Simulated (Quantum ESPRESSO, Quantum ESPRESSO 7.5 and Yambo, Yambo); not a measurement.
**Quasiparticle gap of HfS2 (1T monolayer) in Yambo**

How does a plane-wave GW calculation on HfS2 (1T monolayer) run from the first input to the gap?

Method: PBE and many-body steps on it, plane waves, in Quantum ESPRESSO 7.5 and Yambo 5.3.0.

## 1. The structure

The cell holds 3 atoms: 1 Hf and 2 S. Its edges and angles: a = 3.650 Å, b = 3.650 Å, c = 16.000 Å, α = 90.0°, β = 90.0°, γ = 120.0°. Vacuum lies along c.

The structure was relaxed with PBE. The runs that relaxed it are not among those shown. Spin-orbit coupling is left out unless a step names it.

## 2. Ground state

This step: Quantum ESPRESSO 7.5; DFT, PBE, plane waves, norm-conserving pseudopotentials.

The ground-state density comes first.

Contents of pw.in:

```
&control
  calculation = 'scf'
  prefix = 'x'
  outdir = 'o'
  pseudo_dir = 'pseudo'
/
&system
  ibrav = 0
  nat = 3
  ntyp = 2
  ecutwfc = 50.0
  nbnd = 17
  force_symmorphic = .true.
/
&electrons
  conv_thr = 1e-10
  electron_maxstep = 80
  mixing_beta = 0.5
/
ATOMIC_SPECIES
  Hf 178.49 Hf.upf
  S 32.06 S.upf
CELL_PARAMETERS angstrom
  3.6503445249 -0.0000000002 0.0000000000
  -1.8251722622 3.1612910912 0.0000000000
  0.0000000000 0.0000000000 16.0000000000
ATOMIC_POSITIONS crystal
  Hf 0.0000000000 0.0000000000 0.5000000000
  S 0.3333333333 0.6666666667 0.5903232012
  S 0.6666666667 0.3333333333 0.4096767988
K_POINTS automatic
  9 9 1 0 0 0
```

Command:

```
> OMP_NUM_THREADS=1 mpirun -n 8 pw.x -nk 8 -in pw.in > pw.out
```

What it wrote:

```text
Program PWSCF v.7.5 starts

     This program is part of the open-source Quantum ESPRESSO suite
     for quantum simulation of materials; please cite
         "P. Giannozzi et al., J. Phys.:Condens. Matter 21 395502 (2009);
         "P. Giannozzi et al., J. Phys.:Condens. Matter 29 465901 (2017);
         "P. Giannozzi et al., J. Chem. Phys. 152 154105 (2020);
     in publications or presentations arising from this work. More details at
     Message from routine setup:
     using ibrav=0 with symmetry is DISCOURAGED, use correct ibrav instead

     G-vector sticks info

     bravais-lattice index     =            0
     lattice parameter (alat)  =       6.8982  a.u.
     unit-cell volume          =    1245.9911 (a.u.)^3
     number of atoms/cell      =            3
     number of atomic types    =            2
     number of electrons       =        24.00
     number of Kohn-Sham states=           17
     kinetic-energy cutoff     =      50.0000  Ry
     charge density cutoff     =     200.0000  Ry
     scf convergence threshold =      1.0E-10
     mixing beta               =       0.5000
     number of iterations used =            8  plain     mixing
     Exchange-correlation= PBE
                           (   1   4   3   4   0   0   0)

     celldm(1)=   6.898151  celldm(2)=   0.000000  celldm(3)=   0.000000
     celldm(4)=   0.000000  celldm(5)=   0.000000  celldm(6)=   0.000000

     crystal axes: (cart. coord. in units of alat)
               a(1) = (   1.000000  -0.000000   0.000000 )
               a(2) = (  -0.500000   0.866025   0.000000 )
               a(3) = (   0.000000   0.000000   4.383148 )

     reciprocal axes: (cart. coord. in units 2 pi/alat)
               b(1) = (  1.000000  0.577350 -0.000000 )
               b(2) = (  0.000000  1.154701 -0.000000 )
               b(3) = ( -0.000000 -0.000000  0.228147 )
     Pseudo is Norm-conserving + core correction, Zval = 12.0
     Generated using ONCVPSP code by D. R. Hamann
     Using radial grid of 1656 points,  8 beta functions with:
     Pseudo is Norm-conserving + core correction, Zval =  6.0
     Generated using ONCVPSP code by D. R. Hamann
     Using radial grid of 1146 points,  6 beta functions with:
     Hf               12.00   178.49000     Hf( 1.00)
     S                 6.00    32.06000     S ( 1.00)

     12 Sym. Ops., with inversion, found

   Cartesian axes

     site n.     atom                  positions (alat units)
         1        Hf     tau(   1) = (   0.0000000   0.0000000   2.1915740  )
         2        S      tau(   2) = (  -0.0000000   0.5773503   2.5874739  )
         3        S      tau(   3) = (   0.5000000   0.2886751   1.7956740  )

     number of k points=    12
                       cart. coord. in units 2pi/alat
        k(    1) = (   0.0000000   0.0000000   0.0000000), wk =   0.0246914
        k(    2) = (   0.0000000   0.1283001   0.0000000), wk =   0.1481481
        k(    3) = (   0.0000000   0.2566001   0.0000000), wk =   0.1481481
        k(    4) = (   0.0000000   0.3849002   0.0000000), wk =   0.1481481
        k(    5) = (   0.0000000   0.5132002   0.0000000), wk =   0.1481481
        k(    6) = (   0.1111111   0.1924501   0.0000000), wk =   0.1481481
        k(    7) = (   0.1111111   0.3207501   0.0000000), wk =   0.2962963
        k(    8) = (   0.1111111   0.4490502   0.0000000), wk =   0.2962963
        k(    9) = (   0.1111111   0.5773503   0.0000000), wk =   0.1481481
        k(   10) = (   0.2222222   0.3849002   0.0000000), wk =   0.1481481
        k(   11) = (   0.2222222   0.5132002   0.0000000), wk =   0.2962963
        k(   12) = (   0.3333333   0.5773503   0.0000000), wk =   0.0493827

     Dense  grid:    59441 G-vectors     FFT dimensions: (  32,  32, 144)

     Initial potential from superposition of free atoms

     starting charge      23.9981, renormalised to      24.0000
     Starting wfcs are   18 randomized atomic wfcs

     per-process dynamical memory:    46.0 Mb

     Self-consistent Calculation

     iteration #  1     ecut=    50.00 Ry     beta= 0.50

     Threshold (ethr) on eigenvalues was too large:
     Diagonalizing with lowered threshold

     total energy              =    -157.25766059 Ry
     estimated scf accuracy    <       0.22850097 Ry

     iteration #  2     ecut=    50.00 Ry     beta= 0.50

     total energy              =    -157.29606392 Ry
     estimated scf accuracy    <       0.09991107 Ry

     iteration #  3     ecut=    50.00 Ry     beta= 0.50

     total energy              =    -157.32026443 Ry
     estimated scf accuracy    <       0.01079420 Ry

     iteration #  4     ecut=    50.00 Ry     beta= 0.50

     total energy              =    -157.32143963 Ry
     estimated scf accuracy    <       0.00099329 Ry

     iteration #  5     ecut=    50.00 Ry     beta= 0.50

     total energy              =    -157.32157100 Ry
     estimated scf accuracy    <       0.00019048 Ry

     iteration #  6     ecut=    50.00 Ry     beta= 0.50

     total energy              =    -157.32162213 Ry
     estimated scf accuracy    <       0.00001311 Ry

     iteration #  7     ecut=    50.00 Ry     beta= 0.50

     total energy              =    -157.32162324 Ry
     estimated scf accuracy    <       0.00000155 Ry

     iteration #  8     ecut=    50.00 Ry     beta= 0.50

     total energy              =    -157.32162386 Ry
     estimated scf accuracy    <       0.00000036 Ry

     iteration #  9     ecut=    50.00 Ry     beta= 0.50

     total energy              =    -157.32162391 Ry
     estimated scf accuracy    <       0.00000002 Ry

     iteration # 10     ecut=    50.00 Ry     beta= 0.50

     total energy              =    -157.32162392 Ry
     estimated scf accuracy    <          3.4E-10 Ry

     iteration # 11     ecut=    50.00 Ry     beta= 0.50

     End of self-consistent calculation

          k = 0.0000 0.0000 0.0000 (  7443 PWs)   bands (ev):

   -63.4950 -32.1226 -32.0193 -32.0193 -14.2536 -12.8699  -5.4745  -4.0818
    -4.0818  -2.3247  -1.4964  -1.4964   0.6049   0.6049   1.3509   3.8241
     4.2306

          k = 0.0000 0.1283 0.0000 (  7459 PWs)   bands (ev):

   -63.4944 -32.1186 -32.0407 -32.0241 -14.1160 -12.8807  -5.3240  -4.3496
    -4.0105  -2.3033  -2.0692  -1.8089   0.6044   1.0069   1.6182   3.6097
     4.1617

          k = 0.0000 0.2566 0.0000 (  7429 PWs)   bands (ev):

   -63.4926 -32.1086 -32.0940 -32.0363 -13.7510 -12.9036  -5.0185  -4.6763
    -3.8654  -3.5872  -2.2836  -1.9319   0.3143   1.7017   2.1049   3.4406
     4.1733

          k = 0.0000 0.3849 0.0000 (  7430 PWs)   bands (ev):

     [... further k-points ...]

     highest occupied, lowest unoccupied level (ev):    -1.4964   -0.1440

!    total energy              =    -157.32162392 Ry
     estimated scf accuracy    <          7.1E-11 Ry

     The total energy is the sum of the following terms:
     one-electron contribution =    -523.89835879 Ry
     hartree contribution      =     261.79702779 Ry
     xc contribution           =     -41.21400661 Ry
     ewald contribution        =     145.99371370 Ry

     convergence has been achieved in  11 iterations

     XML data file, charge density, pseudopotentials, collected wavefunctions

=------------------------------------------------------------------------------=
   JOB DONE.
=------------------------------------------------------------------------------=
```

The job ended after 6 s (8 MPI ranks of Arm Neoverse V1, shared host; peak memory 0.61 GiB).

Numbers from this step:

```
total energy               : -2140.4697 eV
gap                        : 1.352 eV
k of the valence top       : 0, 0, 0
k of the conduction bottom : 0, 0.4444, 0
least direct gap           : 2.101 eV
```

The gap is indirect, with the least direct gap 0.75 eV higher.

## 3. Bands along the symmetry lines

The cheap functional maps the bands first; the places of the edges decide which points the dearer methods must see.

Contents of pw.in:

```
&control
  calculation = 'bands'
  prefix = 'x'
  outdir = 'o'
  pseudo_dir = 'pseudo'
/
&system
  ibrav = 0
  nat = 3
  ntyp = 2
  ecutwfc = 50.0
  nbnd = 18
  force_symmorphic = .true.
/
&electrons
  conv_thr = 1e-9
  electron_maxstep = 80
  diago_full_acc = .true.
  diago_thr_init = 5e-6
/
ATOMIC_SPECIES
  Hf 178.49 Hf.upf
  S 32.06 S.upf
CELL_PARAMETERS angstrom
  3.6503445249 -0.0000000002 0.0000000000
  -1.8251722622 3.1612910912 0.0000000000
  0.0000000000 0.0000000000 16.0000000000
ATOMIC_POSITIONS crystal
  Hf 0.0000000000 0.0000000000 0.5000000000
  S 0.3333333333 0.6666666667 0.5903232012
  S 0.6666666667 0.3333333333 0.4096767988
K_POINTS crystal
  25
  0.00000000 0.00000000 0.00000000 1
  0.06250000 0.00000000 0.00000000 1
  0.12500000 0.00000000 0.00000000 1
  0.18750000 0.00000000 0.00000000 1
  0.25000000 0.00000000 0.00000000 1
  0.31250000 0.00000000 0.00000000 1
  0.37500000 0.00000000 0.00000000 1
  0.43750000 0.00000000 0.00000000 1
  0.50000000 0.00000000 0.00000000 1
  0.47916667 0.04166667 0.00000000 1
  0.45833333 0.08333333 0.00000000 1
  0.43750000 0.12500000 0.00000000 1
  0.41666666 0.16666666 0.00000000 1
  0.39583333 0.20833333 0.00000000 1
  0.37500000 0.25000000 0.00000000 1
  0.35416666 0.29166666 0.00000000 1
  0.33333333 0.33333333 0.00000000 1
  0.29166666 0.29166666 0.00000000 1
  0.25000000 0.25000000 0.00000000 1
  0.20833333 0.20833333 0.00000000 1
  0.16666666 0.16666666 0.00000000 1
  0.12500000 0.12500000 0.00000000 1
  0.08333333 0.08333333 0.00000000 1
  0.04166667 0.04166667 0.00000000 1
  0.00000000 0.00000000 0.00000000 1
```

What it wrote:

```text
[banner, memory and clock lines left out]
Program PWSCF v.7.5 starts

     Atomic positions and unit cell read from directory:
     o/x.save/

     Message from routine setup:
     using ibrav=0 with symmetry is DISCOURAGED, use correct ibrav instead

     G-vector sticks info

     bravais-lattice index     =            0
     lattice parameter (alat)  =       6.8982  a.u.
     unit-cell volume          =    1245.9911 (a.u.)^3
     number of atoms/cell      =            3
     number of atomic types    =            2
     number of electrons       =        24.00
     number of Kohn-Sham states=           18
     kinetic-energy cutoff     =      50.0000  Ry
     charge density cutoff     =     200.0000  Ry
     Exchange-correlation= PBE
                           (   1   4   3   4   0   0   0)

     celldm(1)=   6.898151  celldm(2)=   0.000000  celldm(3)=   0.000000
     celldm(4)=   0.000000  celldm(5)=   0.000000  celldm(6)=   0.000000

     crystal axes: (cart. coord. in units of alat)
               a(1) = (   1.000000  -0.000000   0.000000 )
               a(2) = (  -0.500000   0.866025   0.000000 )
               a(3) = (   0.000000   0.000000   4.383148 )

     reciprocal axes: (cart. coord. in units 2 pi/alat)
               b(1) = (  1.000000  0.577350 -0.000000 )
               b(2) = (  0.000000  1.154701 -0.000000 )
               b(3) = ( -0.000000 -0.000000  0.228147 )
     Pseudo is Norm-conserving + core correction, Zval = 12.0
     Generated using ONCVPSP code by D. R. Hamann
     Using radial grid of 1656 points,  8 beta functions with:
     Pseudo is Norm-conserving + core correction, Zval =  6.0
     Generated using ONCVPSP code by D. R. Hamann
     Using radial grid of 1146 points,  6 beta functions with:
     Hf               12.00   178.49000     Hf( 1.00)
     S                 6.00    32.06000     S ( 1.00)

     12 Sym. Ops., with inversion, found

   Cartesian axes

     site n.     atom                  positions (alat units)
         1        Hf     tau(   1) = (   0.0000000   0.0000000   2.1915740  )
         2        S      tau(   2) = (  -0.0000000   0.5773503   2.5874739  )
         3        S      tau(   3) = (   0.5000000   0.2886751   1.7956740  )

     number of k points=    25
                       cart. coord. in units 2pi/alat
        k(    1) = (   0.0000000   0.0000000   0.0000000), wk =   0.0800000
        k(    2) = (   0.0625000   0.0360844   0.0000000), wk =   0.0800000
        k(    3) = (   0.1250000   0.0721688   0.0000000), wk =   0.0800000
[...]
[... 13 further rows ...]
        k(   24) = (   0.0416667   0.0721688   0.0000000), wk =   0.0800000
        k(   25) = (   0.0000000   0.0000000   0.0000000), wk =   0.0800000

     Dense  grid:    59441 G-vectors     FFT dimensions: (  32,  32, 144)

     The potential is recalculated from file :
     o/x.save/charge-density

     Starting wfcs are   18 randomized atomic wfcs

     Band Structure Calculation

     End of band structure calculation

          k = 0.0000 0.0000 0.0000 (  7443 PWs)   bands (ev):

   -63.4951 -32.1226 -32.0193 -32.0193 -14.2536 -12.8699  -5.4745  -4.0817
    -4.0817  -2.3247  -1.4963  -1.4963   0.6049   0.6049   1.3509   3.8241
     4.2306   4.2306

          k = 0.0625 0.0361 0.0000 (  7455 PWs)   bands (ev):

   -63.4949 -32.1213 -32.0263 -32.0209 -14.2092 -12.8734  -5.4255  -4.1828
[...]
3.9776   4.2028

          k = 0.1250 0.0722 0.0000 (  7459 PWs)   bands (ev):

[...]
4.1516   4.3193

[...]
k = 0.0417 0.0722 0.0000 (  7459 PWs)   bands (ev):

[...]
3.9812   4.2029

          k = 0.0000 0.0000 0.0000 (  7443 PWs)   bands (ev):

   -63.4951 -32.1226 -32.0193 -32.0193 -14.2536 -12.8699  -5.4745  -4.0817
    -4.0817  -2.3247  -1.4963  -1.4963   0.6049   0.6049   1.3509   3.8241
     4.2306   4.2306

     XML data file, pseudopotentials, collected wavefunctions
```

The job ended after 3.8 s (8 MPI ranks; peak memory 0.59 GiB).

Numbers from this step:

```
gap                        : 1.333 eV
k of the valence top       : 0, 0, 0
k of the conduction bottom : 0.5, 0, 0
least direct gap           : 2.101 eV
```

The gap is 1.333 eV, −0.019 eV from the run before at this level.

Electronic bands along the path, in eV, zero at the top of the highest filled band:

```
  point  band 9  band 10  band 11  band 12  band 13  band 14  band 15  band 16
      Γ   -2.59    -0.83     0.00     0.00     2.10     2.10     2.85     5.32
halfway   -2.34    -2.33    -0.88    -0.49     1.72     3.35     3.71     5.05
      M   -2.36    -2.21    -1.24    -1.04     1.33     4.12     4.16     6.24
halfway   -2.34    -2.17    -1.84    -1.32     2.15     3.86     3.95     5.64
      K   -3.35    -1.80    -1.80    -1.73     2.81     3.65     3.65     5.93
halfway   -2.65    -2.08    -1.52    -0.53     2.45     2.70     4.13     5.04
      Γ   -2.59    -0.83     0.00     0.00     2.10     2.10     2.85     5.32
```

## 4. Empty states on the mesh, 6×6×1 mesh, 138 bands

The sums over transitions need many empty states on a uniform mesh; this step solves for them.

Contents of pw.in:

```
&control
  calculation = 'nscf'
  prefix = 'x'
  outdir = 'o'
  pseudo_dir = 'pseudo'
/
&system
  ibrav = 0
  nat = 3
  ntyp = 2
  ecutwfc = 50.0
  nbnd = 138
  force_symmorphic = .true.
/
&electrons
  conv_thr = 1e-9
  electron_maxstep = 80
  diago_full_acc = .true.
  diago_thr_init = 5e-6
/
ATOMIC_SPECIES
  Hf 178.49 Hf.upf
  S 32.06 S.upf
CELL_PARAMETERS angstrom
  3.6503445249 -0.0000000002 0.0000000000
  -1.8251722622 3.1612910912 0.0000000000
  0.0000000000 0.0000000000 16.0000000000
ATOMIC_POSITIONS crystal
  Hf 0.0000000000 0.0000000000 0.5000000000
  S 0.3333333333 0.6666666667 0.5903232012
  S 0.6666666667 0.3333333333 0.4096767988
K_POINTS automatic
  6 6 1 0 0 0
```

Command:

```
> OMP_NUM_THREADS=1 mpirun -n 8 pw.x -nk 4 -in pw.in > pw.out
```

What it wrote:

```text
[banner, memory and clock lines left out]
Program PWSCF v.7.5 starts

     Atomic positions and unit cell read from directory:
     o/x.save/

     Message from routine setup:
     using ibrav=0 with symmetry is DISCOURAGED, use correct ibrav instead

     bravais-lattice index     =            0
     lattice parameter (alat)  =       6.8982  a.u.
     unit-cell volume          =    1245.9911 (a.u.)^3
     number of atoms/cell      =            3
     number of atomic types    =            2
     number of electrons       =        24.00
     number of Kohn-Sham states=          138
     kinetic-energy cutoff     =      50.0000  Ry
     charge density cutoff     =     200.0000  Ry
     Exchange-correlation= PBE
                           (   1   4   3   4   0   0   0)

     celldm(1)=   6.898151  celldm(2)=   0.000000  celldm(3)=   0.000000
     celldm(4)=   0.000000  celldm(5)=   0.000000  celldm(6)=   0.000000

     crystal axes: (cart. coord. in units of alat)
               a(1) = (   1.000000  -0.000000   0.000000 )
               a(2) = (  -0.500000   0.866025   0.000000 )
               a(3) = (   0.000000   0.000000   4.383148 )

     reciprocal axes: (cart. coord. in units 2 pi/alat)
               b(1) = (  1.000000  0.577350 -0.000000 )
               b(2) = (  0.000000  1.154701 -0.000000 )
               b(3) = ( -0.000000 -0.000000  0.228147 )
     Pseudo is Norm-conserving + core correction, Zval = 12.0
     Generated using ONCVPSP code by D. R. Hamann
     Using radial grid of 1656 points,  8 beta functions with:
     Pseudo is Norm-conserving + core correction, Zval =  6.0
     Generated using ONCVPSP code by D. R. Hamann
     Using radial grid of 1146 points,  6 beta functions with:
     Hf               12.00   178.49000     Hf( 1.00)
     S                 6.00    32.06000     S ( 1.00)

     12 Sym. Ops., with inversion, found

   Cartesian axes

     site n.     atom                  positions (alat units)
         1        Hf     tau(   1) = (   0.0000000   0.0000000   2.1915740  )
         2        S      tau(   2) = (  -0.0000000   0.5773503   2.5874739  )
         3        S      tau(   3) = (   0.5000000   0.2886751   1.7956740  )

     number of k points=     7
                       cart. coord. in units 2pi/alat
        k(    1) = (   0.0000000   0.0000000   0.0000000), wk =   0.0555556
        k(    2) = (   0.0000000   0.1924501   0.0000000), wk =   0.3333333
        k(    3) = (   0.0000000   0.3849002   0.0000000), wk =   0.3333333
        k(    4) = (  -0.0000000  -0.5773503   0.0000000), wk =   0.1666667
        k(    5) = (   0.1666667   0.2886751   0.0000000), wk =   0.3333333
        k(    6) = (   0.1666667   0.4811252   0.0000000), wk =   0.6666667
        k(    7) = (   0.3333333   0.5773503   0.0000000), wk =   0.1111111

     Dense  grid:    59441 G-vectors     FFT dimensions: (  32,  32, 144)

     The potential is recalculated from file :
     o/x.save/charge-density

     Starting wfcs are   18 randomized atomic wfcs +  120 random wfcs

     Band Structure Calculation

     End of band structure calculation

          k = 0.0000 0.0000 0.0000 (  7443 PWs)   bands (ev):

   -63.4951 -32.1226 -32.0193 -32.0193 -14.2536 -12.8699  -5.4745  -4.0817
    -4.0817  -2.3247  -1.4963  -1.4963   0.6049   0.6049   1.3509   3.8241
     4.2306   4.2306   4.5643   4.8095   5.1686   6.8244   7.5809   8.2380
[...]
[... 6 further rows ...]
[...]
46.0020  46.1312

          k = 0.0000 0.1925 0.0000 (  7435 PWs)   bands (ev):

[...]
[... 6 further rows ...]
[...]
44.4060  44.5446

          k = 0.0000 0.3849 0.0000 (  7430 PWs)   bands (ev):

[...]
26.8067  27.5049  27.5759  27.7129  27.9133  28.4380  28.8739  29.1191
     [... 6 further rows ...]
    41.1662  41.3503  41.4084  41.5992  42.5026  42.5553  42.8182  42.8248
    43.5398  43.6189

          k =-0.0000-0.5774 0.0000 (  7426 PWs)   bands (ev):

     [... further k-points ...]

     highest occupied, lowest unoccupied level (ev):    -1.4963   -0.1634

     XML data file, pseudopotentials, collected wavefunctions
```

The job ended after 11 s (8 MPI ranks; peak memory 0.75 GiB; 89 s of CPU time).

This step gave:

| Item | Value |
| --- | --- |
| gap | 1.333 eV |
| k of the valence top | 0, 0, 0 |
| k of the conduction bottom | 0, -0.5, 0 |
| least direct gap | 2.101 eV |
| k points computed | 7 |
| lowest point of the top converged band, above the valence top | 43.98 eV |

On this mesh the gap is 1.333 eV.

(Part 1 of 2 ends here.)

[Paths, hosts, dates, memory and timing lines, banners, echoed tables and standing remarks are left out of the program output.]

[Logs are printed without paths, hosts, clocks, repeated set-up lines and the standing remarks that a program may print on its own settings, such as how far it seeks lower states.]

[Runs of the session that timed out or met a known fault of the program may be left out.]

[Hosts, paths, dates, database ids (printed as entryN), source tags and the programs' standing remarks are cut or masked in the printed files.]
